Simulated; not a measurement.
## Bands, cutoff and cost in G0W0 for Rb2CoAgF6 (Fm-3m)

How do accuracy and time trade against each other in G0W0 on Rb2CoAgF6 (Fm-3m)?

Calculated with an electronic-structure code; G0W0 on PBE, plane waves, PAW; PAW set soft_1.

In doubt: one-shot GW on d or f shells is unsure, so the values of those runs are not to be relied on.

### 1. Starting point

It takes space group Fm-3m (No. 225, cubic). Conventional cell: a = 8.604 Å, b = 8.604 Å, c = 8.604 Å, α = 90.00°, β = 90.00°, γ = 90.00°. Rb has 12 F at 3.05 Å nearest. Nearest to Co lie 6 F at 1.90 Å. Nearest to Ag lie 6 F at 2.41 Å. F has 1 Co at 1.90 Å and 1 Ag at 2.41 Å and 4 Rb at 3.05 Å nearest. Farther neighbours and most contacts between anions are not listed.

The cell and positions are those that the Materials Project relaxed with its own functionals (PBE, PBE+U or r2SCAN), kept fixed.

### 2. 143 empty bands, screening to 54 eV

G0W0 replaces the xc potential by the self-energy, built once from these orbitals. Only a window of levels is corrected, while the sums run over the empty bands that the input names. This step takes PAW set soft_1 files.

Input file input.yaml:

```yaml
crystal:
  lattice:
    - [0.0, 4.3018226235, 4.3018226235]
    - [4.3018226235, 0.0, 4.3018226235]
    - [4.3018226235, 4.3018226235, 0.0]
  atoms:
    - { symbol: Rb, position: [0.25, 0.25, 0.25] }
    - { symbol: Rb, position: [0.75, 0.75, 0.75] }
    - { symbol: Co, position: [0.0, 0.0, 0.0] }
    - { symbol: Ag, position: [0.5, 0.5, 0.5] }
    - { symbol: F, position: [0.220346, 0.220346, 0.779654] }
    - { symbol: F, position: [0.220346, 0.779654, 0.779654] }
    - { symbol: F, position: [0.779654, 0.779654, 0.220346] }
    - { symbol: F, position: [0.220346, 0.779654, 0.220346] }
    - { symbol: F, position: [0.779654, 0.220346, 0.779654] }
    - { symbol: F, position: [0.779654, 0.220346, 0.220346] }
kpoints:
  mp_grid: { grid: [4, 4, 4] }
hamiltonian:
  xc: pbe
  pseudopotentials: { kind: paw, paw: { folder: soft_1 } }
scf:
  occupations: { method: fixed }
gw:
  n_empty_bands: 143
  ecut_chi: 54
  qp_bands: [v3, c3]
  qp_kpoints: band_edges
  screening: { model: contour_deformation }
```

The run is started by

```
$ dft run input.yaml --threads 2 --pin off --max-ram 92160MiB --backend cuda --events-out ev --progress --plain --runs-dir out --devices 1 --max-vram 13GiB
```

Numbers of over 12 decimals in the logs are rounded to 6 here.

Log:

```text
GPUs: using 1 of 1 available (devices: 1).
Engine: dft, x86_64-unknown-linux-gnu
Pseudopotentials: kind: paw
Pseudopotential: Rb, paw, valence charge 9, recommended cutoff 420 eV (normal), soft_1/Rb.paw
Pseudopotential: Co, paw, valence charge 17, recommended cutoff 420 eV (normal), soft_1/Co.paw
Pseudopotential: Ag, paw, valence charge 19, recommended cutoff 420 eV (normal), soft_1/Ag.paw
Pseudopotential: F, paw, valence charge 7, recommended cutoff 420 eV (normal), soft_1/F.paw
Functional definition: PBE
  parameter kappa = 0.804
  parameter beta = 0.066725
  exchange = pbe_x(kappa = kappa, mu = beta*pi^2/3)
  correlation = pbe_c(beta = beta)
device memory: the entry about to start is reckoned to put 2.8 GiB on a device that reports 41.3 GiB free (of which the cap on the GPU budget leaves the run 13.0 GiB)
GPU FFT provider: cuFFT
GPU libraries: cuBLAS 13.8.2, cuFFT 12.4.0, cuSOLVER 12.3.4
Crystal: 10 atoms, lattice volume = 159.216 Å³
Basis set: ecut = 420 eV, 3119 PW (Γ)
Bands: 58, of which v1, the nominal top of the filled ones, is band 48 counted from 1 (47 counted from 0)
Symmetry: 48 space group operations
Space group: Fm-3m (ITA 225), of the structure as read, at distance tolerance 5.4e-5 Å
k-points: 8 of 64
Non-local potential: Rb, projectors of the file, l = 0: 3, l = 1: 2, l = 2: 2
Non-local potential: Co, projectors of the file, l = 0: 3, l = 1: 2, l = 2: 3, l = 3: 1
Non-local potential: Ag, projectors of the file, l = 0: 3, l = 1: 2, l = 2: 2, l = 3: 1
Non-local potential: F, projectors of the file, l = 0: 2, l = 1: 2, l = 2: 1
PAW form: soft (Blöchl's): semilocal exchange-correlation on the pseudo side does not see the compensation charge
PAW one-centre angular grid: Rb, 110 points (default); XC on 64 Gauss nodes
PAW one-centre angular grid: Co, 590 points (default); XC on 64 Gauss nodes
PAW one-centre angular grid: Ag, 590 points (default); XC on 64 Gauss nodes
PAW one-centre angular grid: F, 110 points (default); XC on 64 Gauss nodes
Initial density: superposition of atomic densities (chi_scale 0.1, normalization cell, long waves kept (reshape's long-wave potential 0.02 eV rms))
Initial wavefunctions: pseudopotential atomic-orbital guess
GPU buffer pool allocated for 91125 grid points (all kernels)
GPU transforms: local potential and band sums: pruned to the plane-wave sphere, on 45×45×45
Functional: x = pbe(κ = 0.804, μ = 0.219515), c = pbe(β = 0.066725)
SCF iter   1: F=—  HF=-24130.640713 eV  |F-HF|=—  |Δ(HF+E_count)|=         —  Δρ=3.55e-1  dr2=1.63e2  ethr=3.10e-3  ⟨swp⟩=5.0  Hψ=1456  notcnv=0  defer=63
preconditioner: auto → Resta (q_TF=auto, 2.508 Å⁻¹)  ε∞=4.9  [insulator: Δε(μ)=0.163 eV  Ē_g=13.010 eV  n_scr=50 (ndim 8)  ℏωp=25.7 eV  f_vac=0.025  ε∞_Penn≈4.9]
SCF iter   2: F=—  HF=-24152.881802 eV  |F-HF|=—  |Δ(HF+E_count)|=    2.22e1  Δρ=6.12e-1  dr2=5.80e2  ethr=3.10e-3  ⟨swp⟩=5.6  Hψ=1571  notcnv=0  defer=57  recentre
SCF iter   3: F=—  HF=-24107.981648 eV  |F-HF|=—  |Δ(HF+E_count)|=    4.49e1  Δρ=8.51e-2  dr2=1.02e1  ethr=3.10e-3  ⟨swp⟩=3.0  Hψ=1360  notcnv=0  defer=62
SCF iter   4: F=—  HF=-24106.396243 eV  |F-HF|=—  |Δ(HF+E_count)|=    1.59e0  Δρ=3.64e-2  dr2=1.65e0  ethr=3.10e-3  ⟨swp⟩=2.1  Hψ=646  notcnv=0  defer=64
SCF iter   5: F=—  HF=-24106.118834 eV  |F-HF|=—  |Δ(HF+E_count)|=   2.77e-1  Δρ=2.12e-2  dr2=4.92e-1  ethr=1.72e-3  ⟨swp⟩=2.0  Hψ=816  notcnv=0  defer=64
SCF iter   6: F=—  HF=-24106.098937 eV  |F-HF|=—  |Δ(HF+E_count)|=   1.99e-2  Δρ=8.01e-3  dr2=9.29e-2  ethr=5.13e-4  ⟨swp⟩=2.0  Hψ=576  notcnv=0  defer=64
SCF iter   7: F=—  HF=-24106.093902 eV  |F-HF|=—  |Δ(HF+E_count)|=   5.04e-3  Δρ=2.88e-3  dr2=1.74e-2  ethr=9.68e-5  ⟨swp⟩=2.0  Hψ=508  notcnv=0  defer=64
SCF iter   8: F=—  HF=-24106.092439 eV  |F-HF|=—  |Δ(HF+E_count)|=   1.46e-3  Δρ=1.11e-3  dr2=1.93e-3  ethr=1.81e-5  ⟨swp⟩=2.0  Hψ=484  notcnv=0  defer=64
SCF iter   9: F=—  HF=-24106.091937 eV  |F-HF|=—  |Δ(HF+E_count)|=   5.02e-4  Δρ=6.85e-4  dr2=4.82e-4  ethr=2.01e-6  ⟨swp⟩=2.0  Hψ=722  notcnv=0  defer=63
SCF iter  10: F=—  HF=-24106.091791 eV  |F-HF|=—  |Δ(HF+E_count)|=   1.45e-4  Δρ=2.39e-4  dr2=8.25e-5  ethr=5.02e-7  ⟨swp⟩=2.0  Hψ=844  notcnv=0  defer=52
SCF iter  11: F=—  HF=-24106.091790 eV  |F-HF|=—  |Δ(HF+E_count)|=   1.80e-6  Δρ=1.17e-4  dr2=1.70e-5  ethr=8.59e-8  ⟨swp⟩=2.4  Hψ=594  notcnv=0  defer=31
SCF iter  12: F=—  HF=-24106.091791 eV  |F-HF|=—  |Δ(HF+E_count)|=   1.66e-6  Δρ=5.79e-5  dr2=3.83e-6  ethr=1.77e-8  ⟨swp⟩=2.0  Hψ=652  notcnv=0  defer=36
SCF iter  13: F=—  HF=-24106.091791 eV  |F-HF|=—  |Δ(HF+E_count)|=   2.26e-7  Δρ=1.48e-5  dr2=3.00e-7  ethr=3.99e-9  ⟨swp⟩=2.0  Hψ=644  notcnv=0  defer=37
SCF iter  14: F=-24106.091791 eV  HF=-24106.091791 eV  |F-HF|=4.35e-9  |Δ(HF+E_count)|=   7.39e-8  Δρ=2.17e-6  dr2=7.66e-9  ethr=1.04e-10  ⟨swp⟩=10.5  Hψ=1679  notcnv=0
SCF 1 converged in 14 iterations: F = -24106.091791 eV  dr2 = 7.66e-9
  greatest PAW one-centre occupation: 1.001 electrons in one spin orbital (limit 2), on the Ag atom at site 3 (counted from 0), in its partial waves of l = 0
device memory: the entry about to start is reckoned to put 3.5 GiB on a device that reports 41.2 GiB free (of which the cap on the GPU budget leaves the run 13.0 GiB)
NSCF: frozen V_eff on 8 k-points
[...]
E_local      = -12587.257277  (includes V_loc(G=0)·N_el)
  E_nonlocal   = 1366.332485
  E_hartree    = 5262.239079
  E_xc         = -958.996399
  E_vxc        = -1167.390203  (∫ρ·V_xc dr)
  E_paw        = -12000.725790  (= ΣΔE_a)
  E_vpaw       = -1569.371439  (= ΣTr[D̂ρ^β])
  E_aug_tail   = 0.004489  (compensation charges beyond the density's cutoff)
  E_ewald      = -7490.927116
  E_smearing   = -0.000000  (= −TS)
  E_closure    = -0.000000  (closes the sum)
  Σ components = -24106.091791   (vs F -24106.091791, Δ=0.00e0)
--- Band table (eV; the first three rows and the last of 8) ---
  k-point 0: bands = [... 44 lower, 4.1514, 5.6072, 5.6072, 5.6072, 7.4653, 7.4653, 8.5035, 12.5471, ... 6 higher]
  k-point 1: bands = [... 44 lower, 4.4269, 5.5695, 5.5864, 5.5864, 7.2652, 7.2652, 9.0666, 12.1578, ... 6 higher]
  k-point 2: bands = [... 44 lower, 4.6949, 5.5241, 5.5635, 5.5635, 7.0497, 7.0497, 9.7123, 11.8927, ... 6 higher]
  k-point 7: bands = [... 44 lower, 4.4753, 5.5604, 5.5604, 5.6027, 6.7949, 7.1924, 10.3281, 12.6077, ... 6 higher]
--- G₀W₀: contour deformation, 7 samples at zero and on the imaginary axis and 3 off it, 64 q-points, 143 empty bands' worth ---
  eigenvalues of the whole cell's RPA ε∞ on this k-mesh (on a slab, of 1 + 4πα/V) = 3.5767, 3.5767, 3.5767; static W/v taken at q = 0 is 0.279585
  bands read: the sum over 191 bands ends inside a degenerate multiplet in 2 slots, whose members it reads at an even weight; the widest, k=0: bands 190 to 192 (counted from 1) at 2/3 each
  gw.qp_kpoints: band_edges: 8 of 8 stored k-points solved, in 1 pass; an edge of the gap read off the rows below is read off those points alone
  `?` marks the rows in doubt; gw_qp.tsv's column doubts and the gw_qp event give each row's grounds
    ik  band        ε_KS         Σx   Σc(E_QP)       V_xc       Z   E_QP_lin       E_QP  E_QP is
     0    46      5.6072   -41.9613     8.4307   -32.8810  0.6072     4.9225     4.9576  root
     0    47      5.6072   -41.9613     8.4307   -32.8810  0.6072     4.9225     4.9576  root
     0    48      5.6072   -41.9613     8.4307   -32.8810  0.6072     4.9225     4.9576  root
     0    49      7.4653   -25.4027    -5.9951   -32.9166  0.6057     9.3320     8.9841  root ?
     0    50      7.4653   -25.4027    -5.9951   -32.9166  0.6057     9.3320     8.9841  root ?
     0    51      8.5035    -7.8913    -4.0322   -12.7242  0.7754     9.3356     9.3041  root
     1    46      5.5695   -41.9765     8.4907   -32.8497  0.6032     4.8987     4.9333  root
     1    47      5.5864   -42.0143     8.4875   -32.8850  0.6044     4.9097     4.9446  root
     1    48      5.5864   -42.0143     8.4875   -32.8850  0.6044     4.9097     4.9446  root
     1    49      7.2652   -24.7735    -6.1794   -32.5654  0.6165     9.2219     8.8777  root ?
     1    50      7.2652   -24.7735    -6.1794   -32.5654  0.6165     9.2219     8.8777  root ?
     1    51      9.0666    -8.8585    -4.0798   -13.7622  0.7483     9.9371     9.8905  root ?
     2    46      5.5241   -41.9915     8.5662   -32.8062  0.5981     4.8710     4.9050  root ?
     2    47      5.5635   -42.0574     8.5426   -32.8826  0.6014     4.8969     4.9313  root
     2    48      5.5635   -42.0574     8.5426   -32.8826  0.6014     4.8969     4.9313  root
     2    49      7.0497   -24.0291    -6.5779   -32.3350  0.6246     9.1369     8.7776  root ?
     2    50      7.0497   -24.0291    -6.5779   -32.3350  0.6246     9.1369     8.7776  root ?
     2    51      9.7123    -9.6782    -4.0994   -14.8493  0.6584    10.5459    10.7839  root ?
     3    46      5.5857   -41.9540     8.4495   -32.8623  0.6053     4.9087     4.9435  root
     3    47      5.5870   -42.0819     8.5160   -32.9252  0.6038     4.9115     4.9462  root
     3    48      5.5870   -42.0819     8.5160   -32.9252  0.6038     4.9115     4.9462  root
     3    49      6.9340   -23.1591    -6.2523   -31.1308  0.6382     8.9665     8.6533  root ?
     3    50      7.4663   -25.4046    -6.0017   -32.9257  0.6055     9.3341     8.9858  root ?
     3    51      9.3336    -9.8904    -4.3029   -15.0389  0.7034    10.2181    10.1792  root ?
     4    46      5.5529   -41.9965     8.5186   -32.8484  0.6013     4.8891     4.9234  root
     4    47      5.5748   -42.1091     8.5453   -32.9286  0.6021     4.9051     4.9396  root
     4    48      5.5841   -42.1469     8.5505   -32.9582  0.6027     4.9113     4.9459  root
     4    49      6.7808   -22.5289    -6.2631   -30.5509  0.6468     8.8390     8.5397  root ?
     4    50      7.2714   -24.8212    -6.1848   -32.6161  0.6157     9.2278     8.8815  root ?
     4    51     10.0437   -11.1395    -4.4028   -16.7747  0.6739    10.9029    11.2762  root ?
     5    46      5.5499   -42.0325     8.5514   -32.8532  0.6002     4.8876     4.9219  root
     5    47      5.5630   -42.0490     8.5298   -32.8869  0.6017     4.8963     4.9307  root
     5    48      5.5846   -42.0903     8.5249   -32.9256  0.6034     4.9100     4.9448  root
     5    49      7.0486   -24.0076    -6.5890   -32.3251  0.6246     9.1376     8.7771  root ?
     5    50      7.0963   -23.8493    -5.9814   -31.4727  0.6318     9.0449     8.7383  root ?
     5    51      9.7539   -10.3718    -4.1613   -15.7164  0.6229    10.5554    10.9372  root ?
     6    46      5.5647   -41.9430     8.4664   -32.8417  0.6034     4.8952     4.9298  root
     6    47      5.6028   -42.2175     8.5514   -33.0236  0.6038     4.9256     4.9603  root
     6    48      5.6028   -42.2175     8.5514   -33.0236  0.6038     4.9256     4.9603  root
     6    49      6.5387   -21.4740    -6.1101   -29.3679  0.6617     8.5857     8.3225  root ?
     6    50      7.4671   -25.4032    -6.0122   -32.9333  0.6051     9.3357     8.9850  root ?
     6    51     10.4044   -12.3254    -4.8247   -18.4463 -0.8349     9.0002    11.7007  root ?
     7    46      5.5604   -42.0532     8.5377   -32.8842  0.6013     4.8947     4.9291  root
     7    47      5.5604   -42.0532     8.5377   -32.8842  0.6013     4.8947     4.9291  root
     7    48      5.6027   -42.2180     8.5517   -33.0239  0.6038     4.9256     4.9602  root
     7    49      6.7949   -22.6302    -5.7687   -30.0875  0.6521     8.7424     8.4835  root ?
     7    50      7.1924   -24.5020    -6.3443   -32.4986  0.6189     9.1977     8.8447  root ?
     7    51     10.3281   -11.9129    -4.7111   -17.8926 -2.7274     6.2379    11.5967  root ?
[key lines of the parts left out:]
SCF converged after 14 iterations
Free energy (F): -24106.091791 eV
Fermi energy:    5.607174 eV
```

Wall time 27 s (1 × NVIDIA H100 80GB HBM3 (shared by 6 runs) with 2 threads of AMD EPYC 7R13 (Zen 3), shared host); peak memory 1.2 GiB.

Numbers from this step:

```
bands summed                                 : 191
RPA ε∞ on this mesh (eigenvalues)            : 3.577, 3.577, 3.577
plane waves in the screening matrix          : 137
q-points in the mesh                         : 64
G0W0 gap on the mesh                         : 3.362 eV
k of the valence top                         : 0, -0.5, -0.5
k of the conduction bottom                   : 0, -0.5, -0.5
starting gap on the mesh                     : 0.9315 eV
Z at the valence top                         : 0.6038
Z at the conduction bottom                   : 0.6617
least direct G0W0 gap on the computed points : 3.362 eV
```

The gap on the mesh goes from 0.93 eV to 3.36 eV, a correction of +2.43 eV. The program marks an edge row as in doubt. Between the two edge states, bare exchange in place of the xc potential would open the gap by 17.09 eV, and correlation takes back 14.66 eV.

### 3. 405 empty bands, screening to 108 eV

Another rung: the empty bands reach about as high as the screening cutoff, so the two stay in balance.

Edit input.yaml of step 2 so:

```diff
@@ -24,4 +24,4 @@
 gw:
-  n_empty_bands: 143
-  ecut_chi: 54
+  n_empty_bands: 405
+  ecut_chi: 108
   qp_bands: [v3, c3]
```

Log:

```text
GPUs: using 1 of 1 available (devices: 1).
[...]
GPU FFT provider: cuFFT
GPU libraries: cuBLAS 13.8.2, cuFFT 12.4.0, cuSOLVER 12.3.4
Crystal: 10 atoms, lattice volume = 159.216 Å³
Basis set: ecut = 420 eV, 3119 PW (Γ)
Bands: 58, of which v1, the nominal top of the filled ones, is band 48 counted from 1 (47 counted from 0)
Symmetry: 48 space group operations
[...]
k-points: 8 of 64
[...]
GPU buffer pool allocated for 91125 grid points (all kernels)
[...]
SCF iter   1: F=—  HF=-24130.640713 eV  |F-HF|=—  |Δ(HF+E_count)|=         —  Δρ=3.55e-1  dr2=1.63e2  ethr=3.10e-3  ⟨swp⟩=5.0  Hψ=1456  notcnv=0  defer=63
[...]
SCF iter  14: F=-24106.091791 eV  HF=-24106.091791 eV  |F-HF|=4.35e-9  |Δ(HF+E_count)|=   7.39e-8  Δρ=2.17e-6  dr2=7.66e-9  ethr=1.04e-10  ⟨swp⟩=10.5  Hψ=1679  notcnv=0
SCF 1 converged in 14 iterations: F = -24106.091791 eV  dr2 = 7.66e-9
[...]
NSCF: frozen V_eff on 8 k-points
[...]
G₀W₀ screening: q 1/8
[... further progress lines ...]
[...]
SCF converged after 14 iterations
Free energy (F): -24106.091791 eV
[...]
Internal energy: -24106.091791 eV  (E = F + TS)
E sigma→0 (E₀):  -24106.091791 eV
Fermi energy:    5.607174 eV
[...]
--- Band table (eV; the first three rows and the last of 8) ---
  k-point 0: bands = [... 44 lower, 4.1514, 5.6072, 5.6072, 5.6072, 7.4653, 7.4653, 8.5035, 12.5471, ... 6 higher]
  k-point 1: bands = [... 44 lower, 4.4269, 5.5695, 5.5864, 5.5864, 7.2652, 7.2652, 9.0666, 12.1578, ... 6 higher]
  k-point 2: bands = [... 44 lower, 4.6949, 5.5241, 5.5635, 5.5635, 7.0497, 7.0497, 9.7123, 11.8927, ... 6 higher]
  k-point 7: bands = [... 44 lower, 4.4753, 5.5604, 5.5604, 5.6027, 6.7949, 7.1924, 10.3281, 12.6077, ... 6 higher]
[...]
0    46      5.6072   -41.9613     8.7197   -32.8810  0.5960     5.2363     5.2466  root ?
     0    47      5.6072   -41.9613     8.7197   -32.8810  0.5960     5.2363     5.2466  root ?
     0    48      5.6072   -41.9613     8.7197   -32.8810  0.5960     5.2363     5.2466  root ?
     0    49      7.4653   -25.4027    -6.2443   -32.9166  0.5983     8.9323     8.7349  root ?
     0    50      7.4653   -25.4027    -6.2443   -32.9166  0.5983     8.9323     8.7349  root ?
     0    51      8.5035    -7.8913    -4.1772   -12.7242  0.7735     9.1796     9.1591  root
     1    46      5.5695   -41.9765     8.7849   -32.8497  0.5917     5.2181     5.2276  root ?
     1    47      5.5864   -42.0143     8.7830   -32.8850  0.5930     5.2305     5.2401  root ?
     1    48      5.5864   -42.0143     8.7830   -32.8850  0.5930     5.2305     5.2401  root ?
[...]
1    51      9.0666    -8.8585    -4.2306   -13.7622  0.7442     9.7727     9.7397  root
[...]
7    48      5.6027   -42.2180     8.8586   -33.0239  0.5923     5.2582     5.2671  root ?
     7    49      6.7949   -22.6302    -6.0895   -30.0875  0.6444     8.3039     8.1627  root ?
     7    50      7.1924   -24.5020    -6.6232   -32.4986  0.6112     8.7636     8.5658  root ?
     7    51     10.3281   -11.9129    -4.8620   -17.8926 -5.0603     4.3290    11.4458  root ?
```

Elapsed: 48 s, on 1 × NVIDIA H100 80GB HBM3 (shared by 6 runs) with 2 threads; peak memory 1.7 GiB; 73 s of CPU time.

Numbers from this step:

```
bands summed                                 : 453
RPA ε∞ on this mesh (eigenvalues)            : 3.570, 3.570, 3.570
plane waves in the screening matrix          : 411
q-points in the mesh                         : 64
G0W0 gap on the mesh                         : 2.708 eV
k of the valence top                         : 0, -0.5, -0.5
k of the conduction bottom                   : 0, -0.5, -0.5
starting gap on the mesh                     : 0.9315 eV
Z at the valence top                         : 0.5923
Z at the conduction bottom                   : 0.6536
least direct G0W0 gap on the computed points : 2.708 eV
```

Against the run with 4×4×4 mesh, 143 empty bands, screening to 54 eV, PAW set soft_1 files, the gap moves by −0.65 eV.

### 4. 873 empty bands, screening to 180 eV

Edit input.yaml of step 3 so:

```diff
@@ -24,4 +24,4 @@
 gw:
-  n_empty_bands: 405
-  ecut_chi: 108
+  n_empty_bands: 873
+  ecut_chi: 180.0
   qp_bands: [v3, c3]
```

Log:

```text
GPUs: using 1 of 1 available (devices: 1).
[...]
GPU FFT provider: cuFFT
GPU libraries: cuBLAS 13.8.2, cuFFT 12.4.0, cuSOLVER 12.3.4
Crystal: 10 atoms, lattice volume = 159.216 Å³
Basis set: ecut = 420 eV, 3119 PW (Γ)
Bands: 58, of which v1, the nominal top of the filled ones, is band 48 counted from 1 (47 counted from 0)
Symmetry: 48 space group operations
[...]
k-points: 8 of 64
[...]
7    47      5.5604   -42.0532     8.8252   -32.8842  0.5786     5.2063     5.2166  root ?
     7    48      5.6027   -42.2180     8.8438   -33.0239  0.5813     5.2420     5.2523  root ?
     7    49      6.7949   -22.6302    -6.2577   -30.0875  0.6373     8.0932     7.9945  root
     7    50      7.1924   -24.5020    -6.7929   -32.4986  0.6046     8.5337     8.3960  root ?
     7    51     10.3281   -11.9129    -4.9633   -17.8926 -1.9167     8.4052    11.3445  root ?
[key lines of the parts left out:]
SCF converged after 14 iterations
Free energy (F): -24106.091791 eV
Fermi energy:    5.607174 eV
```

Run time: 49 s. Hardware: 1 × NVIDIA H100 80GB HBM3 (shared by 6 runs) with 2 threads; peak memory 3.1 GiB.

Numbers from this step:

```
bands summed                                 : 921
RPA ε∞ on this mesh (eigenvalues)            : 3.547, 3.547, 3.547
plane waves in the screening matrix          : 893
G0W0 gap on the mesh                         : 2.557 eV
k of the valence top                         : 0, -0.5, -0.5
k of the conduction bottom                   : 0, -0.5, -0.5
starting gap on the mesh                     : 0.9315 eV
least direct G0W0 gap on the computed points : 2.557 eV
```

Against the run with 4×4×4 mesh, 405 empty bands, screening to 108 eV, PAW set soft_1 files, the gap moves by −0.15 eV.

[end of part 1 of 2]

[Paths, hosts, dates, memory and timing lines, banners, echoed tables and standing remarks are left out of the program output.]

[Logs are printed without paths, hosts, clocks, repeated set-up lines and the standing remarks that a program may print on its own settings, such as how far it seeks lower states.]

[Runs of the session that timed out or met a known fault of the program may be left out.]

[Cells called generated may have been cut or substituted from an entry of the Crystallography Open Database or the Materials Project.]

[Hosts, paths, dates, database ids (printed as entryN), source tags and the programs' standing remarks are cut or masked in the printed files.]
